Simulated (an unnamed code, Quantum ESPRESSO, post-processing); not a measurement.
# Charging Ir(111), 4 layers, one monolayer of F on fcc sites, part 4 of 6

How does the Fermi level of Ir(111), 4 layers, one monolayer of F on fcc sites move as charge is added against a counter-electrode?

Quantum ESPRESSO 7.5; plane-wave DFT, PBE, GBRV ultrasoft pseudopotentials; geometry by the unnamed code with PAW datasets.

So far. Step 6 (SCF with pw.x: charge 0.0096 e): The electrode's potential over the Fermi level goes from 8.131 to 9.876 eV, the far face's from 5.575 to 5.569 eV. Step 7 (Ground state: charge 0.0192 e): The electrode's potential over the Fermi level goes from 9.876 to 11.624 eV, the far face's from 5.569 to 5.580 eV.

**8. Self-consistent run: charge 0.0383 e**

q5.in

```
&control
  prefix = 'q5'
  outdir = './out'
  pseudo_dir = './pseudo'
  calculation = 'scf'
  tprnfor = .true.
/
&system
  ibrav = 0
  nat = 5
  ntyp = 2
  ecutwfc = 40
  ecutrho = 200
  occupations = 'smearing'
  smearing = 'mv'
  degauss = 0.02
  assume_isolated = 'esm'
  esm_bc = 'bc3'
  tot_charge = 0.0383
/
&electrons
  conv_thr = 1e-08
  mixing_beta = 0.4
  electron_maxstep = 120
  mixing_mode = 'local-TF'
  startingpot = 'file'
/
ATOMIC_SPECIES
  Ir  192.2170  ir_pbe_v1.2.uspp.F.UPF
  F   18.9984  f_pbe_v1.4.uspp.F.UPF
CELL_PARAMETERS angstrom
  2.71529003979442 0.00000000000000 0.00000000000000
  1.35764501989721 2.35151015310483 0.00000000000000
  0.00000000000000 0.00000000000000 24.65107510110000
ATOMIC_POSITIONS crystal
  Ir  -0.000000000000 -0.000000000000 -0.111541438022
  Ir  0.333333333333 0.333333333333 -0.021605196922
  Ir  0.666666666667 0.666666666667 0.069671322101
  Ir  -0.000000000000 -0.000000000000 0.156091957217
  F   0.333333333333 0.333333333333 0.224745425619
K_POINTS automatic
  12 12 1 0 0 0
```

Launch:

```
> cp -r out/q4.save out/q5.save
> OMP_NUM_THREADS=1 mpirun -n 4 pw.x -nk 4 -in q5.in > q5.out
```

The log of the run:

```text
[banner, memory and clock lines left out]
Program PWSCF v.7.5 starts
[...]
Message from routine setup:
[...]
number of electrons       =        66.96
     number of Kohn-Sham states=           40
     kinetic-energy cutoff     =      40.0000  Ry
     charge density cutoff     =     200.0000  Ry
[...]
number of k points=    19  Marzari-Vanderbilt smearing, width (Ry)=  0.0200
[...]
Dense  grid:    50819 G-vectors     FFT dimensions: (  24,  24, 216)
[...]
The initial density is read from file :
[...]
negative rho (up, down):  1.270E+00 0.000E+00
     Starting wfcs are   52 randomized atomic wfcs
[...]
negative rho (up, down):  1.280E+00 0.000E+00
[...]
estimated scf accuracy    <      11.53381495 Ry
[...]
negative rho (up, down):  1.275E+00 0.000E+00
[...]
estimated scf accuracy    <       0.73716515 Ry
[...]
negative rho (up, down):  1.273E+00 0.000E+00
[...]
estimated scf accuracy    <       0.06970569 Ry
[...]
negative rho (up, down):  1.270E+00 0.000E+00
[...]
estimated scf accuracy    <       0.02629493 Ry
[...]
negative rho (up, down):  1.270E+00 0.000E+00
[...]
estimated scf accuracy    <       0.01170654 Ry
[...]
negative rho (up, down):  1.271E+00 0.000E+00
[...]
estimated scf accuracy    <       0.01776244 Ry
[...]
negative rho (up, down):  1.272E+00 0.000E+00
[...]
estimated scf accuracy    <       0.00963601 Ry
[...]
negative rho (up, down):  1.270E+00 0.000E+00
[...]
estimated scf accuracy    <       0.00670713 Ry
[...]
negative rho (up, down):  1.269E+00 0.000E+00
[...]
estimated scf accuracy    <       0.00097269 Ry
[...]
negative rho (up, down):  1.270E+00 0.000E+00
[...]
estimated scf accuracy    <       0.00043498 Ry
[...]
negative rho (up, down):  1.270E+00 0.000E+00
[...]
estimated scf accuracy    <       0.00062950 Ry
[...]
negative rho (up, down):  1.270E+00 0.000E+00
[...]
estimated scf accuracy    <       0.00006932 Ry
[...]
negative rho (up, down):  1.270E+00 0.000E+00
[...]
estimated scf accuracy    <       0.00027465 Ry
[...]
negative rho (up, down):  1.270E+00 0.000E+00
[...]
estimated scf accuracy    <       0.00089179 Ry
[...]
negative rho (up, down):  1.270E+00 0.000E+00
[...]
estimated scf accuracy    <       0.00123275 Ry
[...]
negative rho (up, down):  1.270E+00 0.000E+00
[...]
estimated scf accuracy    <       0.00192047 Ry
[...]
negative rho (up, down):  1.270E+00 0.000E+00
[...]
estimated scf accuracy    <       0.00067205 Ry
[...]
negative rho (up, down):  1.270E+00 0.000E+00
[...]
estimated scf accuracy    <       0.00006124 Ry
[...]
negative rho (up, down):  1.270E+00 0.000E+00
[...]
estimated scf accuracy    <       0.00006421 Ry
[...]
negative rho (up, down):  1.271E+00 0.000E+00
[...]
estimated scf accuracy    <       0.00004921 Ry
[...]
negative rho (up, down):  1.271E+00 0.000E+00
[...]
estimated scf accuracy    <       0.00005002 Ry
[...]
negative rho (up, down):  1.271E+00 0.000E+00
[...]
estimated scf accuracy    <       0.00000168 Ry
[...]
negative rho (up, down):  1.271E+00 0.000E+00
[...]
estimated scf accuracy    <       0.00000795 Ry
[...]
negative rho (up, down):  1.271E+00 0.000E+00
[...]
estimated scf accuracy    <       0.00000743 Ry
[...]
negative rho (up, down):  1.271E+00 0.000E+00
[...]
estimated scf accuracy    <       0.00000837 Ry
[...]
negative rho (up, down):  1.271E+00 0.000E+00
[...]
estimated scf accuracy    <       0.00000904 Ry
[...]
negative rho (up, down):  1.271E+00 0.000E+00
[...]
estimated scf accuracy    <       0.00000796 Ry
[...]
negative rho (up, down):  1.271E+00 0.000E+00
[...]
estimated scf accuracy    <       0.00001093 Ry
[...]
negative rho (up, down):  1.270E+00 0.000E+00
[...]
estimated scf accuracy    <       0.00001163 Ry
[...]
negative rho (up, down):  1.270E+00 0.000E+00
[...]
estimated scf accuracy    <       0.00000981 Ry
[...]
negative rho (up, down):  1.271E+00 0.000E+00
[...]
estimated scf accuracy    <       0.00003530 Ry
[...]
negative rho (up, down):  1.271E+00 0.000E+00
[...]
estimated scf accuracy    <       0.00000039 Ry
[...]
negative rho (up, down):  1.271E+00 0.000E+00
[...]
estimated scf accuracy    <       0.00000014 Ry
[...]
negative rho (up, down):  1.271E+00 0.000E+00
[...]
estimated scf accuracy    <       0.00000022 Ry
[...]
negative rho (up, down):  1.271E+00 0.000E+00
[...]
estimated scf accuracy    <       0.00000023 Ry
[...]
negative rho (up, down):  1.271E+00 0.000E+00
[...]
estimated scf accuracy    <       0.00000003 Ry
[...]
negative rho (up, down):  1.271E+00 0.000E+00
[...]
the Fermi energy is   -15.1080 ev
!    total energy              =    -775.52354028 Ry
     estimated scf accuracy    <          6.4E-09 Ry
     smearing contrib. (-TS)   =      -0.00003213 Ry
     internal energy E=F+TS    =    -775.52350815 Ry
[...]
one-electron contribution =  -89879.72533969 Ry
     hartree contribution      =   44908.46743783 Ry
     xc contribution           =    -210.74629358 Ry
     ewald contribution        =   44406.48068729 Ry
     convergence has been achieved in  37 iterations
     negative rho (up, down):  1.271E+00 0.000E+00
[...]
Total force =     0.016695     Total SCF correction =     0.000761
[...]
```

This step gave:

```
Fermi energy                                                   : -15.11 eV
vacuum line at the lower end of the cell, over the Fermi level : 5.570 eV
slope of the potential above                                   : 1.084 eV/Å
vacuum line at the upper end of the cell, over the Fermi level : 15.11 eV
```

The electrode's potential over the Fermi level goes from 11.624 to 15.108 eV, the far face's from 5.580 to 5.570 eV.

Gauss's law asks for a slope of 180.95 q/A = 1.085 eV/Å in the gap; the run gives 1.084.

Each curve counts from the Fermi level of its own run.

The potential energy (potential at -0.0192 e) oscillates, so the rows of the table below give means over windows of 2.17 Å about each position, cut where the curve ends. Its maxima inside the range that stand out by 2 % of the span (Å: eV): -1.6: -1.68, 0.6: -1.64, 2.7: -2.83, 5.0: -0.798, 6.8: 7.48. Its minima: -2.7: -26.8, -0.6: -27.1, 1.7: -27.3, 3.9: -27.2, 5.5: -5.66.

The runs together. Table of potential energy by z; means over each step:

| z (Å) | potential at -0.0192 e (eV) | potential at -0.0096 e (eV) | potential at 0 e (eV) | potential at 0.0096 e (eV) | potential at 0.0192 e (eV) | potential at 0.0383 e (eV) |
| --- | --- | --- | --- | --- | --- | --- |
| -11.25 | 5.57 | 5.57 | 5.57 | 5.57 | 5.58 | 5.57 |
| -9.08 | 5.57 | 5.57 | 5.57 | 5.57 | 5.58 | 5.57 |
| -6.91 | 5.57 | 5.57 | 5.57 | 5.57 | 5.58 | 5.57 |
| -4.74 | 4.38 | 4.38 | 4.38 | 4.38 | 4.39 | 4.38 |
| -2.57 | -13.8 | -13.8 | -13.8 | -13.8 | -13.8 | -13.8 |
| -0.40 | -14.3 | -14.3 | -14.3 | -14.3 | -14.3 | -14.3 |
| 1.77 | -14.7 | -14.7 | -14.7 | -14.7 | -14.7 | -14.7 |
| 3.94 | -14.4 | -14.4 | -14.4 | -14.4 | -14.4 | -14.4 |
| 6.11 | 2.56 | 2.69 | 2.83 | 2.96 | 3.10 | 3.38 |
| 8.29 | 6.84 | 7.48 | 8.13 | 8.77 | 9.42 | 10.7 |
| 10.45 | 5.66 | 6.89 | 8.13 | 9.37 | 10.6 | 13.1 |

**9. Potential against charge, and the capacitance**

This step gave:

- mean capacitance (straight-line fit): 1.379 μF/cm²
- effective gap ε₀/C: 6.421 Å

Table of electrode's potential less the Fermi level by charge of the slab:

| charge of the slab (1e13 e/cm²) | electrode's potential less the Fermi level (eV) |
| --- | --- |
| -3.01 | 4.65 |
| -1.50 | 6.39 |
| 0.00 | 8.13 |
| 1.50 | 9.88 |
| 3.01 | 11.6 |
| 6.00 | 15.1 |

The differential capacitance by charge of the slab:

| charge of the slab (1e13 e/cm²) | differential capacitance (μF/cm²) |
| --- | --- |
| -2.26 | 1.38 |
| -0.75 | 1.38 |
| 0.75 | 1.38 |
| 2.26 | 1.38 |
| 4.50 | 1.38 |

**10. SCF with pw.x: constant Fermi level -3.5 eV**

GC-SCF turns the question round: the Fermi level is set (gcscf_mu, against the electrode) and the charge is found.

mu0.in is the input of step 8 with these lines changed:

```diff
@@ -1,3 +1,3 @@
 &control
-  prefix = 'q5'
+  prefix = 'mu0'
   outdir = './out'
@@ -18,10 +18,14 @@
   esm_bc = 'bc3'
-  tot_charge = 0.0383
+  lgcscf = .true.
+  gcscf_mu = -3.5
+  gcscf_conv_thr = 0.001
 /
 &electrons
-  conv_thr = 1e-08
-  mixing_beta = 0.4
-  electron_maxstep = 120
-  mixing_mode = 'local-TF'
-  startingpot = 'file'
+  conv_thr = 1e-09
+  mixing_beta = 0.2
+  electron_maxstep = 160
+  mixing_mode = 'TF'
+  diagonalization = 'rmm-davidson'
+  diago_rmm_conv = .false.
+  diago_full_acc = .true.
 /
```

Launch:

```
> OMP_NUM_THREADS=1 mpirun -n 4 pw.x -nk 4 -in mu0.in > mu0.out
```

The log of the run:

```text
[banner, memory and clock lines left out]
Program PWSCF v.7.5 starts

          URL

     Message from routine iosys:
     eigenvalues have to be converged: diago_rmm_conv=.TRUE.
     Message from routine setup:
     using ibrav=0 with symmetry is DISCOURAGED, use correct ibrav instead

     G-vector sticks info

     bravais-lattice index     =            0
     lattice parameter (alat)  =       5.1312  a.u.
     unit-cell volume          =    1062.1737 (a.u.)^3
     number of atoms/cell      =            5
     number of atomic types    =            2
     number of electrons       =        67.00
     number of Kohn-Sham states=           41
     kinetic-energy cutoff     =      40.0000  Ry
     charge density cutoff     =     200.0000  Ry
     scf convergence threshold =      1.0E-09
     mixing beta               =       0.2000
     number of iterations used =            8  TF        mixing
     Exchange-correlation=  SLA  PW   PBX  PBC
                           (   1   4   3   4   0   0   0)

     Effective Screening Medium Method
     Boundary Conditions: Vacuum-Slab-Metal
     total charge in unit cell        =   0.0000
     grid points for fit at edges     =        4

     >>>>> Grand-Canonical SCF is activated <<<<<
     Initial Total Charge  =     0.000000 e
     Target Fermi Energy   =    -3.500000 eV
     Thr. of Fermi Energy  =     0.001000 eV
     Wave-shift of Kerker  =     0.400000 bohr^-1
     Wave-shift of Hartree =     1.500000 bohr^-1
     Mixing Rate of Fermi  =     0.050000

     celldm(1)=   5.131155  celldm(2)=   0.000000  celldm(3)=   0.000000
     celldm(4)=   0.000000  celldm(5)=   0.000000  celldm(6)=   0.000000

     crystal axes: (cart. coord. in units of alat)
               a(1) = (   1.000000   0.000000   0.000000 )
               a(2) = (   0.500000   0.866025   0.000000 )
               a(3) = (   0.000000   0.000000   9.078616 )

     reciprocal axes: (cart. coord. in units 2 pi/alat)
               b(1) = (  1.000000 -0.577350  0.000000 )
               b(2) = (  0.000000  1.154701  0.000000 )
               b(3) = (  0.000000  0.000000  0.110149 )

     PseudoPot. # 1 for Ir read from file:
     ./pseudo/ir_pbe_v1.2.uspp.F.UPF
     Pseudo is Ultrasoft + core correction, Zval = 15.0
     Generated by new atomic code, or converted to UPF format
     Using radial grid of  983 points,  7 beta functions with:
                l(1) =   0
                l(2) =   0
                l(3) =   1
                l(4) =   1
                l(5) =   1
                l(6) =   2
                l(7) =   2
     Q(r) pseudized with  8 coefficients,  rinner =    1.400   1.400   1.400
                                                       1.400   1.400

     PseudoPot. # 2 for F  read from file:
     ./pseudo/f_pbe_v1.4.uspp.F.UPF
     Pseudo is Ultrasoft, Zval =  7.0
[...]
5        F      tau(   5) = (   0.5000000   0.2886751   2.0403774  )

     number of k points=    19  Marzari-Vanderbilt smearing, width (Ry)=  0.0200
                       cart. coord. in units 2pi/alat
        k(    1) = (   0.0000000   0.0000000   0.0000000), wk =   0.0138889
        k(    2) = (   0.0000000   0.0962250   0.0000000), wk =   0.0833333
        k(    3) = (   0.0000000   0.1924501   0.0000000), wk =   0.0833333
        k(    4) = (   0.0000000   0.2886751   0.0000000), wk =   0.0833333
        k(    5) = (   0.0000000   0.3849002   0.0000000), wk =   0.0833333
        k(    6) = (   0.0000000   0.4811252   0.0000000), wk =   0.0833333
        k(    7) = (   0.0000000  -0.5773503   0.0000000), wk =   0.0416667
        k(    8) = (   0.0833333   0.1443376   0.0000000), wk =   0.0833333
        k(    9) = (   0.0833333   0.2405626   0.0000000), wk =   0.1666667
        k(   10) = (   0.0833333   0.3367877   0.0000000), wk =   0.1666667
        k(   11) = (   0.0833333   0.4330127   0.0000000), wk =   0.1666667
        k(   12) = (   0.0833333  -0.6254628   0.0000000), wk =   0.1666667
        k(   13) = (   0.1666667   0.2886751   0.0000000), wk =   0.0833333
        k(   14) = (   0.1666667   0.3849002   0.0000000), wk =   0.1666667
        k(   15) = (   0.1666667  -0.6735753   0.0000000), wk =   0.1666667
        k(   16) = (   0.1666667  -0.5773503   0.0000000), wk =   0.0833333
        k(   17) = (   0.2500000  -0.7216878   0.0000000), wk =   0.0833333
        k(   18) = (   0.2500000  -0.6254628   0.0000000), wk =   0.1666667
        k(   19) = (   0.3333333  -0.5773503   0.0000000), wk =   0.0277778

     Dense  grid:    50819 G-vectors     FFT dimensions: (  24,  24, 216)

     Smooth grid:    36361 G-vectors     FFT dimensions: (  24,  24, 192)

     Initial potential from superposition of free atoms

     starting charge      64.9999, renormalised to      67.0000

     negative rho (up, down):  1.505E+00 0.000E+00
     Starting wfcs are   52 randomized atomic wfcs

     Self-consistent Calculation

     iteration #  1     ecut=    40.00 Ry     beta= 0.20
     Davidson diagonalization with overlap
     ethr =  1.00E-05,  avg # of iterations =108.7

     negative rho (up, down):  1.441E+00 0.000E+00

     total energy              =    -701.66765217 Ry
     estimated scf accuracy    <      16.05967251 Ry

     total charge of GC-SCF    =      -0.04818637 e
     the Fermi energy          =     -19.90328416 eV
                        (error :      16.40328416 eV)

     iteration #  2     ecut=    40.00 Ry     beta= 0.20
     Davidson diagonalization with overlap
     ethr =  1.00E-05,  avg # of iterations =133.9

     negative rho (up, down):  1.394E+00 0.000E+00

     total energy              =    -757.90363383 Ry
     estimated scf accuracy    <      18.34549110 Ry

     total charge of GC-SCF    =      -0.02228848 e
     the Fermi energy          =      17.89729844 eV
                        (error :      21.39729844 eV)

     iteration #  3     ecut=    40.00 Ry     beta= 0.20
     RMM-DIIS diagonalization

 %%%%%%%%%%%%%%%%%%%%%%%%%%%%%%%%%%%%%%%%%%%%%%%%%%%%%%%%%%%%%%%%%%%%%%%%%%%%%%
     Error in routine c_bands (1):
     too many bands are not converged
 %%%%%%%%%%%%%%%%%%%%%%%%%%%%%%%%%%%%%%%%%%%%%%%%%%%%%%%%%%%%%%%%%%%%%%%%%%%%%%

     stopping ...
[the rest left out]
```

The program stopped the run after its cycles had begun.

The message: “c_bands (1): too many bands are not converged”. The eigensolver gave up; a looser start, smaller mixing or the cg solver usually get past it.

(Part 4 of 6 ends here.)

[Logs are printed without paths, hosts, clocks, repeated set-up lines and the standing remarks that a program may print on its own settings, such as how far it seeks lower states.]

[Hosts, paths, dates, database ids (printed as entryN), source tags and the programs' standing remarks are cut or masked in the printed files.]

[Maps of the electrostatic potential energy from the unnamed code leave out the sawtooth potential of an applied field or a dipole correction, so their vacuum need not be flat; planar profiles and work functions include it.]
